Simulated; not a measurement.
# H-type MoSSe bilayer (3R stacking) in a perpendicular field

What dipole does a perpendicular field induce in the H-type MoSSe bilayer (3R stacking), and does the gap follow? A positive field points along +c.

Method: plane-wave DFT, PBE-D4, built-in PAW, in the first sound run; inputs show where later runs differ.

## 1. Set-up

The cell holds 6 atoms: 2 Se, 2 Mo and 2 S. Its edges and angles: a = 3.250 Å, b = 3.250 Å, c = 50.636 Å, α = 90.0°, β = 90.0°, γ = 120.0°. Regions: layer 1: 2H-MoSSe, 3 atoms (1 Se, 1 Mo and 1 S); layer 2: 2H-MoSSe, 3 atoms (1 Se, 1 Mo and 1 S). Vacuum lies along c.

Coordinates:

```cif
data_structure
_symmetry_space_group_name_H-M 'P 1'
_symmetry_Int_Tables_number 1
_cell_length_a 3.2500
_cell_length_b 3.2500
_cell_length_c 50.6361
_cell_angle_alpha 90.000
_cell_angle_beta 90.000
_cell_angle_gamma 120.000
_cell_volume 463.19
loop_
_atom_site_label
_atom_site_type_symbol
_atom_site_fract_x
_atom_site_fract_y
_atom_site_fract_z
_atom_site_occupancy
Se1 Se 0.33333 0.66667 0.40287 1
Mo2 Mo 0.00000 0.00000 0.43859 1
S3 S 0.33333 0.66667 0.46988 1
Se4 Se 0.66667 0.33333 0.53012 1
Mo5 Mo 0.33333 0.66667 0.56583 1
S6 S 0.66667 0.33333 0.59713 1
```

## 2. Relaxation

The starting cell is a guess, so the in-plane lattice and the atoms are relaxed first, with the slab cut off from its images along the normal.

input.yaml reads:

```yaml
crystal:
  lattice:
    - [3.25, 0.0, 0.0]
    - [-1.625, 2.8145825623, 0.0]
    - [0.0, 0.0, 50.6361427554]
  atoms:
    - { symbol: Se, position: [0.3333333333, 0.6666666667, 0.4028742888] }
    - { symbol: Mo, position: [0.0, 0.0, 0.4385884125] }
    - { symbol: S, position: [0.3333333333, 0.6666666667, 0.469883172] }
    - { symbol: Se, position: [0.6666666667, 0.3333333333, 0.530116828] }
    - { symbol: Mo, position: [0.3333333333, 0.6666666667, 0.5658309517] }
    - { symbol: S, position: [0.6666666667, 0.3333333333, 0.5971257112] }
  periodic: [true, true, false]
kpoints:
  mp_grid: { grid: [12, 12, 1] }
hamiltonian:
  xc: pbe
  dispersion: d4
scf:
  occupations: { method: fermi_dirac, width: 0.05 }
  convergence: { dr2_threshold: 1.0e-09 }
relax:
  f_tol: 0.004
  max_steps: 90
  cell: {}
output:
  write_potential: true
  write_density: true
  volumetric_format: npy
```

On the command line:

```
$ dft run input.yaml --threads 4 --pin off --max-ram 6144MiB --backend cpu --events-out ev --progress --plain --runs-dir out
```

Numbers of over 12 decimals in the logs are rounded to 6 here.

The program printed:

```text
Warning: relax.cell: scf.convergence.dr2_threshold = 1e-9 eV is looser than the 1.5248839739e-10 eV advised for a relaxation that steers and ends on the stress (1e-10 eV for each atom of the cell: 6, times the square of relax.cell.stress_2d_tol = 0.05 N/m over 19.8 Å (the atoms' height at the walk's start and 5 Å past either face), 2.521e-2 GPa, over a crystal's default 0.05). What an SCF threshold leaves in a stress goes as its square root, and in the free energy as the threshold itself, and one threshold admits the most on a small cell: [figures from the program's tests cut] Set scf.convergence.dr2_threshold to 1.5248839739e-10 eV or tighter. [rest of the remark cut]
Engine: dft, x86_64-unknown-linux-gnu
Pseudopotentials: kind: paw
Pseudopotential: Se, paw, valence charge 16, recommended cutoff 420 eV (normal), Se.paw
Pseudopotential: Mo, paw, valence charge 14, recommended cutoff 420 eV (normal), Mo.paw
Pseudopotential: S, paw, valence charge 6, recommended cutoff 420 eV (normal), S.paw
Functional definition: PBE
  parameter kappa = 0.804
  parameter beta = 0.066725
  exchange = pbe_x(kappa = kappa, mu = beta*pi^2/3)
  correlation = pbe_c(beta = beta)
Crystal: 6 atoms, lattice volume = 463.189 Å³
Basis set: ecut = 420 eV, 9229 PW (Γ), exchange–correlation on 48×48×720 points (8 copies of the dense FFT grid, shifted against one another)
Bands: 44, of which v1, the nominal top of the filled ones, is band 36 counted from 1 (35 counted from 0)
Symmetry: 6 space group operations
Space group: P3m1 (ITA 156), of the structure as read, at distance tolerance 7.7e-5 Å
k-points: 19 of 144 (time reversal used)
Non-local potential: Se, projectors of the file, l = 0: 2, l = 1: 2, l = 2: 3, l = 3: 1
Non-local potential: Mo, projectors of the file, l = 0: 3, l = 1: 2, l = 2: 2, l = 3: 1
Non-local potential: S, projectors of the file, l = 0: 2, l = 1: 2, l = 2: 2
PAW form: soft (Blöchl's): semilocal exchange-correlation on the pseudo side does not see the compensation charge
PAW one-centre angular grid: Se, 590 points (default); XC on 64 Gauss nodes
PAW one-centre angular grid: Mo, 590 points (default); XC on 64 Gauss nodes
PAW one-centre angular grid: S, 110 points (default); XC on 64 Gauss nodes
Initial density: superposition of atomic densities (neutral atoms: chi_scale 0, normalization atom), corrected by the library's trained network
Initial wavefunctions: pseudopotential atomic-orbital guess
Functional: x = pbe(κ = 0.804, μ = 0.219515), c = pbe(β = 0.066725)
SCF iter   1: F=—  HF=-22661.062689 eV  |F-HF|=—  |Δ(HF+E_count)|=         —  Δρ=3.49e-3  dr2=2.96e-1  ethr=1.77e-3  ⟨swp⟩=15.9  Hψ=5179  notcnv=0
preconditioner: auto → Resta (q_TF=auto, 2.001 Å⁻¹)  ε∞=2.9  [insulator: Δε(μ)=0.882 eV  Ē_g=7.559 eV  σ=0.050 eV  W_gap=1.00  n_scr=32 (ndim 8)  ℏωp=10.4 eV  f_vac=0.733  D(μ)=0.00/eV (n_scr^D=0)  ε∞_Penn≈2.9  vacuum switching on, ρ_ref=4.1e-3 e/Å³]
SCF iter   2: F=—  HF=-22661.104593 eV  |F-HF|=—  |Δ(HF+E_count)|=   4.19e-2  Δρ=4.23e-3  dr2=7.73e-1  ethr=4.11e-4  ⟨swp⟩=4.3  Hψ=1800  notcnv=0  defer=34  recentre
SCF iter   3: F=—  HF=-22661.048490 eV  |F-HF|=—  |Δ(HF+E_count)|=   5.61e-2  Δρ=1.74e-3  dr2=2.06e-2  ethr=4.11e-4  ⟨swp⟩=3.6  Hψ=1457  notcnv=0  defer=32
SCF iter   4: F=—  HF=-22661.052449 eV  |F-HF|=—  |Δ(HF+E_count)|=   3.96e-3  Δρ=5.18e-4  dr2=6.56e-3  ethr=2.86e-5  ⟨swp⟩=3.2  Hψ=1669  notcnv=0  defer=22
SCF iter   5: F=—  HF=-22661.052127 eV  |F-HF|=—  |Δ(HF+E_count)|=   3.23e-4  Δρ=2.11e-4  dr2=7.39e-4  ethr=9.11e-6  ⟨swp⟩=2.7  Hψ=1118  notcnv=0  defer=22
SCF iter   6: F=—  HF=-22661.052119 eV  |F-HF|=—  |Δ(HF+E_count)|=   7.66e-6  Δρ=1.39e-4  dr2=9.17e-5  ethr=1.03e-6  ⟨swp⟩=3.2  Hψ=1357  notcnv=0  defer=22
SCF iter   7: F=—  HF=-22661.052165 eV  |F-HF|=—  |Δ(HF+E_count)|=   4.63e-5  Δρ=8.72e-5  dr2=8.61e-5  ethr=1.27e-7  ⟨swp⟩=3.1  Hψ=1695  notcnv=0  defer=22
SCF iter   8: F=—  HF=-22661.052169 eV  |F-HF|=—  |Δ(HF+E_count)|=   3.33e-6  Δρ=1.85e-5  dr2=1.57e-6  ethr=1.20e-7  ⟨swp⟩=2.6  Hψ=1149  notcnv=0  defer=22
SCF iter   9: F=—  HF=-22661.052036 eV  |F-HF|=—  |Δ(HF+E_count)|=   1.33e-4  Δρ=1.37e-5  dr2=2.46e-6  ethr=2.19e-9  ⟨swp⟩=3.6  Hψ=1953  notcnv=0  defer=22
SCF iter  10: F=—  HF=-22661.052036 eV  |F-HF|=—  |Δ(HF+E_count)|=   1.62e-7  Δρ=6.03e-6  dr2=4.15e-7  ethr=2.19e-9  ⟨swp⟩=2.9  Hψ=1265  notcnv=0  defer=22
SCF iter  11: F=—  HF=-22661.052036 eV  |F-HF|=—  |Δ(HF+E_count)|=   2.09e-8  Δρ=2.12e-6  dr2=2.69e-8  ethr=5.76e-10  ⟨swp⟩=2.9  Hψ=1602  notcnv=0  defer=22
SCF iter  12: F=—  HF=-22661.052036 eV  |F-HF|=—  |Δ(HF+E_count)|=   3.12e-8  Δρ=7.90e-7  dr2=9.03e-9  ethr=3.74e-11  ⟨swp⟩=3.3  Hψ=1534  notcnv=0  defer=22
SCF iter  13: F=—  HF=-22661.052036 eV  |F-HF|=—  |Δ(HF+E_count)|=   2.45e-9  Δρ=4.18e-7  dr2=4.30e-9  ethr=1.25e-11  ⟨swp⟩=2.9  Hψ=1220  notcnv=0  defer=22
SCF iter  14: F=-22661.052036 eV  HF=-22661.052036 eV  |F-HF|=4.07e-10  |Δ(HF+E_count)|=  7.64e-10  Δρ=2.17e-7  dr2=8.97e-10  ethr=1.39e-12  ⟨swp⟩=10.3  Hψ=6647  notcnv=0
SCF 1 converged in 14 iterations: F = -22661.052036 eV  dr2 = 8.97e-10
  greatest PAW one-centre occupation: 1.000 electrons in one spin orbital (limit 2), on the Se atom at site 3 (counted from 0), in its partial waves of l = 2
relax step   1: F+E_penalty+E_count = -22661.05203561 eV  Δ(F+E_penalty+E_count) = +0.000e0 eV  max|allowed force component| = 1.552e0 eV/Å  Δτ_max = 0.0000 Å  P = -8.117 N/m  Ω = 463.189 Å³  fix = [c, alpha, beta]  reactions: c -0.000 N/m  (14 SCF iters, accepted)
Crystal: 6 atoms, lattice volume = 458.097 Å³
Basis set: ecut = 420 eV, 9073 PW (Γ), exchange–correlation on 48×48×720 points (8 copies of the dense FFT grid, shifted against one another)
Initial density: handed on by an earlier stage of this run
Initial wavefunctions: those handed on with the density
iter 1 solved again at ethr=3.92e-4 eV; its pass at ethr=3.10e-3 eV (dr2=2.82e-1 eV) is discarded
SCF iter   1: F=—  HF=-22661.102804 eV  |F-HF|=—  |Δ(HF+E_count)|=         —  Δρ=6.51e-3  dr2=2.90e-1  ethr=3.92e-4  ⟨swp⟩=2.3  Hψ=5408  notcnv=0
preconditioner: auto → Resta (q_TF=auto, 2.004 Å⁻¹)  ε∞=2.6  [insulator: Δε(μ)=0.443 eV  Ē_g=8.115 eV  σ=0.050 eV  W_gap=0.98  n_scr=32 (ndim 8)  ℏωp=10.4 eV  f_vac=0.741  D(μ)=0.01/eV (n_scr^D=0)  ε∞_Penn≈2.6  vacuum switching on, ρ_ref=4.8e-3 e/Å³]
SCF iter   2: F=—  HF=-22661.082677 eV  |F-HF|=—  |Δ(HF+E_count)|=   2.01e-2  Δρ=4.36e-3  dr2=1.90e-1  ethr=3.92e-4  ⟨swp⟩=3.8  Hψ=1658  notcnv=0
SCF iter   3: F=—  HF=-22661.055870 eV  |F-HF|=—  |Δ(HF+E_count)|=   2.68e-2  Δρ=2.10e-3  dr2=1.59e-2  ethr=2.65e-4  ⟨swp⟩=2.7  Hψ=1300  notcnv=0  defer=26
[...]
SCF iter   9: F=—  HF=-22661.328123 eV  |F-HF|=—  |Δ(HF+E_count)|=   2.80e-5  Δρ=1.99e-5  dr2=4.14e-6  ethr=1.03e-8  ⟨swp⟩=3.3  Hψ=1464  notcnv=0  defer=23
SCF iter  10: F=—  HF=-22661.327991 eV  |F-HF|=—  |Δ(HF+E_count)|=   1.32e-4  Δρ=5.32e-6  dr2=2.04e-7  ethr=5.75e-9  ⟨swp⟩=3.0  Hψ=1243  notcnv=0  defer=23
SCF iter  11: F=—  HF=-22661.327991 eV  |F-HF|=—  |Δ(HF+E_count)|=   1.90e-7  Δρ=2.14e-6  dr2=2.75e-8  ethr=2.83e-10  ⟨swp⟩=3.2  Hψ=1814  notcnv=0  defer=23
SCF iter  12: F=—  HF=-22661.327991 eV  |F-HF|=—  |Δ(HF+E_count)|=   4.51e-8  Δρ=1.51e-6  dr2=8.27e-8  ethr=3.82e-11  ⟨swp⟩=3.1  Hψ=1825  notcnv=0  defer=23  recentre
SCF iter  13: F=—  HF=-22661.327991 eV  |F-HF|=—  |Δ(HF+E_count)|=   3.10e-9  Δρ=5.39e-7  dr2=6.19e-9  ethr=3.82e-11  ⟨swp⟩=3.2  Hψ=1326  notcnv=0  defer=23
SCF iter  14: F=-22661.327991 eV  HF=-22661.327991 eV  |F-HF|=4.00e-10  |Δ(HF+E_count)|=  8.11e-10  Δρ=3.05e-7  dr2=7.56e-10  ethr=1.39e-12  ⟨swp⟩=10.7  Hψ=7173  notcnv=0
SCF 3 converged in 14 iterations: F = -22661.327991 eV  dr2 = 7.56e-10
relax step   3: F+E_penalty+E_count = -22661.32799135 eV  Δ(F+E_penalty+E_count) = -2.721e-1 eV  max|allowed force component| = 2.264e-1 eV/Å  Δτ_max = 0.1921 Å  P = -0.700 N/m  Ω = 453.783 Å³  energy of the carried Pulay correction = +2.668e-4 eV  fix = [c, alpha, beta]  reactions: c -0.000 N/m  (14 SCF iters, accepted)
[...]
relax step   4: F+E_penalty+E_count = -22661.33219832 eV  Δ(F+E_penalty+E_count) = -4.207e-3 eV  max|allowed force component| = 6.851e-2 eV/Å  Δτ_max = 0.0696 Å  P = -0.033 N/m  Ω = 454.256 Å³  energy of the carried Pulay correction = +2.533e-4 eV  fix = [c, alpha, beta]  reactions: c -0.000 N/m  (14 SCF iters, accepted)
[...]
relax step   5: F+E_penalty+E_count = -22661.33246759 eV  Δ(F+E_penalty+E_count) = -2.693e-4 eV  max|allowed force component| = 8.020e-2 eV/Å  Δτ_max = 0.0579 Å  P = +0.008 N/m  Ω = 454.743 Å³  energy of the carried Pulay correction = +2.394e-4 eV  fix = [c, alpha, beta]  reactions: c +0.000 N/m  (13 SCF iters, accepted)
[...]
relax step   6: F+E_penalty+E_count = -22661.33338619 eV  Δ(F+E_penalty+E_count) = -9.186e-4 eV  max|allowed force component| = 2.449e-3 eV/Å  Δτ_max = 0.0199 Å  P = +0.012 N/m  Ω = 454.190 Å³  energy of the carried Pulay correction = +2.552e-4 eV  fix = [c, alpha, beta]  reactions: c +0.000 N/m  (11 SCF iters, accepted)
[...]
relax step   7: F+E_penalty+E_count = -22661.33341235 eV  Δ(F+E_penalty+E_count) = -2.617e-5 eV  max|allowed force component| = 1.371e-3 eV/Å  Δτ_max = 0.0058 Å  P = +0.011 N/m  Ω = 454.233 Å³  energy of the carried Pulay correction = +2.539e-4 eV  fix = [c, alpha, beta]  reactions: c +0.000 N/m  (10 SCF iters, accepted)
Initial wavefunctions: pseudopotential atomic-orbital guess (no wavefunctions were taken with the density)
iter 1 solved again at ethr=7.72e-8 eV; its pass at ethr=3.10e-3 eV (dr2=5.56e-5 eV) is discarded
SCF iter   1: F=—  HF=-22661.333352 eV  |F-HF|=—  |Δ(HF+E_count)|=         —  Δρ=1.31e-5  dr2=1.17e-7  ethr=7.72e-8  ⟨swp⟩=6.6  Hψ=9874  notcnv=0
preconditioner: auto → Resta (q_TF=auto, 2.007 Å⁻¹)  ε∞=2.7  [insulator: Δε(μ)=0.872 eV  Ē_g=7.962 eV  σ=0.050 eV  W_gap=1.00  n_scr=32 (ndim 8)  ℏωp=10.5 eV  f_vac=0.741  D(μ)=0.00/eV (n_scr^D=0)  ε∞_Penn≈2.7  vacuum switching on, ρ_ref=4.6e-3 e/Å³]
SCF iter   2: F=—  HF=-22661.333143 eV  |F-HF|=—  |Δ(HF+E_count)|=   2.09e-4  Δρ=6.49e-6  dr2=2.86e-8  ethr=1.62e-10  ⟨swp⟩=4.2  Hψ=2286  notcnv=0
SCF iter   3: F=—  HF=-22661.333143 eV  |F-HF|=—  |Δ(HF+E_count)|=   2.69e-8  Δρ=1.71e-6  dr2=3.18e-8  ethr=3.97e-11  ⟨swp⟩=2.9  Hψ=1659  notcnv=0
SCF iter   4: F=—  HF=-22661.333143 eV  |F-HF|=—  |Δ(HF+E_count)|=   1.30e-9  Δρ=8.60e-7  dr2=7.62e-9  ethr=3.97e-11  ⟨swp⟩=2.9  Hψ=1251  notcnv=0
SCF iter   5: F=-22661.333143 eV  HF=-22661.333143 eV  |F-HF|=4.80e-10  |Δ(HF+E_count)|=  1.46e-11  Δρ=3.92e-7  dr2=9.01e-10  ethr=1.39e-12  ⟨swp⟩=14.6  Hψ=7753  notcnv=0
SCF 8 converged in 5 iterations: F = -22661.333143 eV  dr2 = 9.01e-10
relax step   8: F+E_penalty+E_count = -22661.33314284 eV  Δ(F+E_penalty+E_count) = +2.695e-4 eV  max|allowed force component| = 1.374e-3 eV/Å  Δτ_max = 0.0000 Å  P = +0.014 N/m  Ω = 454.233 Å³  fix = [c, alpha, beta]  reactions: c +0.000 N/m  stress off target by 1.39e-2 N/m on what of the cell is left free  SCF on the basis re-selected at this cell (its energy is not comparable with the rows above)  (5 SCF iters)
basis re-selected at this cell: Δ(F+E_penalty+E_count) = +2.695e-4 eV, ΔP = +0.003 N/m vs the last step (what re-selecting the basis moved, of the pressure what is left beyond the Pulay correction that the steps carried, after the strain that the cell walked since its last selection, with what the two solves' SCF thresholds leave and, on support functions, any second-order correction that the steps lacked; it is no m [...]
SCF converged after 5 iterations
Free energy (F): -22661.333143 eV
Harris-Foulkes:  -22661.333143 eV  (|F-HF|=4.80e-10)
Internal energy: -22661.333136 eV  (E = F + TS)
E sigma→0 (E₀):  -22661.333139 eV
Entropy (-TS):   -0.000007 eV (-0.001 meV/atom)
Fermi energy:    -4.722330 eV
--- Per-component energies (eV) ---
  E_band       = -2194.514100
  E_kinetic    = 1336.576973
  E_local      = -468157.330042  (includes V_loc(G=0)·N_el)
  E_nonlocal   = -848.851298
  E_hartree    = 233083.525123
  E_xc         = -771.826438
  E_vxc        = -832.302485  (∫ρ·V_xc dr)
  E_paw        = -11425.588733  (= ΣΔE_a)
  E_vpaw       = 140.338922  (= ΣTr[D̂ρ^β])
  E_aug_tail   = -0.001116  (compensation charges beyond the density's cutoff)
  E_ewald      = 224124.589473
  E_disp       = -2.427077  (pairwise vdW)
  E_smearing   = -0.000007  (= −TS)
  E_closure    = -0.000000  (closes the sum)
  Σ components = -22661.333143   (vs F -22661.333143, Δ=0.00e0)
--- Forces (eV/Å), atoms counted from 1 ---
  atom   1  Se     0.00000000     0.00000000    -0.00092447
  atom   2  Mo    -0.00000000     0.00000000     0.00137384
  atom   3  S      0.00000000     0.00000000    -0.00074066
  atom   4  Se     0.00000000     0.00000000     0.00004088
  atom   5  Mo     0.00000000     0.00000000     0.00012167
  atom   6  S      0.00000000     0.00000000     0.00012940
  max |Σ_I F_I| component: 6.61e-7 eV/Å
--- 2D stress c σ (N/m, compression-positive) ---
        0.013925       0.000000      -0.000000
        0.000000       0.013925      -0.000000
       -0.000000      -0.000000       0.000000
  P = ½ c Tr σ = 0.0139 N/m
--- Band table (eV; the first three rows and the last of 19) ---
  k-point 0: bands = [... 32 lower, -6.5013, -6.5013, -5.7403, -5.1232, -3.0618, -3.0618, -2.6946, -2.6946, ... 4 higher]
  k-point 1: bands = [... 32 lower, -6.6398, -6.5045, -5.7098, -5.2554, -3.2094, -3.0592, -2.9874, -2.7516, ... 4 higher]
  k-point 2: bands = [... 32 lower, -6.8735, -6.5893, -5.9326, -5.6084, -3.7474, -3.3247, -3.2251, -2.8798, ... 4 higher]
  k-point 18: bands = [... 32 lower, -7.9054, -7.5294, -5.9068, -5.3501, -4.2512, -3.6815, -3.1481, -2.5672, ... 4 higher]
  the weakly bound empty levels are not read free of the cell's end (no_gap_told)
--- Relaxed structure (7 steps of the walk, 7 accepted, 1 SCFs on fresh bases) ---
  F+E_penalty+E_count = -22661.33314284 eV   max|allowed force component| = 1.374e-3 eV/Å   (the final SCF, on the basis selected at the relaxed cell)
  cell:  # Å, volume = 454.2335 Å³
    - [3.218429, -2.3367165516477797e-18, 0]
    - [-1.609215, 2.787241, 0]
    - [0, 0, 50.6361427554]
  atoms:
    - { symbol: Se, position: [0.333333, 0.666667, 0.407103] }
    - { symbol: Mo, position: [-2.1094357509461387e-17, -3.392348130790114e-17, 0.440835] }
    - { symbol: S, position: [0.333333, 0.666667, 0.471028] }
    - { symbol: Se, position: [0.666667, 0.333333, 0.529272] }
    - { symbol: Mo, position: [0.333333, 0.666667, 0.562974] }
    - { symbol: S, position: [0.666667, 0.333333, 0.593208] }
```

The job ended after 2.5 min (4 threads of Intel Xeon Platinum 8259CL at 2.50GHz (Skylake/Cascade Lake), shared host; peak memory 1 GiB).

Relaxation path:

```
step  energy less that of the first step (eV)  largest force component (eV/Å)  volume (Å³)
   1                                   0.0000                          1.5522       463.19
   2                                  -0.0038                          2.1845       458.10
   3                                  -0.2760                          0.2264       453.78
   4                                  -0.2802                          0.0685       454.26
   5                                  -0.2804                          0.0802       454.74
   6                                  -0.2813                          0.0024       454.19
   7                                  -0.2814                          0.0014       454.23
  8*                                  -0.2811                          0.0014       454.23
```

Relaxation steps marked * repeat the geometry before them on a plane-wave basis chosen anew for their cell, so energy and pressure can jump there.

Forces are held to the 6 operations that the run works with; a distortion that breaks them can't arise in this run.

| cell as run | before | after | change |
| --- | --- | --- | --- |
| a (Å) | 3.250 | 3.218 | -1.0 % |
| b (Å) | 3.250 | 3.218 | -1.0 % |

The atoms that moved most (Å, along periodic axes as changes of fractional coordinates times the final cell, across vacuum about the mean position):

```csv
atom,dx,dy,dz,length
Se1,0.000,0.000,0.214,0.214
S6,0.000,0.000,-0.198,0.198
Mo5,0.000,0.000,-0.145,0.145
Mo2,0.000,0.000,0.114,0.114
S3,0.000,0.000,0.058,0.058
Se4,0.000,0.000,-0.043,0.043
```

Final coordinates:

```xyz
6
Lattice="3.2184 0.0000 0.0000 -1.6092 2.7872 0.0000 0.0000 0.0000 50.6361" Properties=species:S:1:pos:R:3
Se    0.0000    1.8582   20.6141
Mo    0.0000    0.0000   22.3222
S     0.0000    1.8582   23.8510
Se    1.6092    0.9291   26.8003
Mo    0.0000    1.8582   28.5068
S     1.6092    0.9291   30.0378
```

The lattice constant a goes from 3.250 to 3.218 Å.

(Part 1 of 3 ends here.)

[Logs are printed without paths, hosts, clocks, repeated set-up lines and the standing remarks that a program may print on its own settings, such as how far it seeks lower states.]

[Hosts, paths, dates, database ids (printed as entryN), source tags and the programs' standing remarks are cut or masked in the printed files.]

[Maps of the electrostatic potential energy from the program leave out the sawtooth potential of an applied field or a dipole correction, so their vacuum need not be flat; planar profiles and work functions include it.]
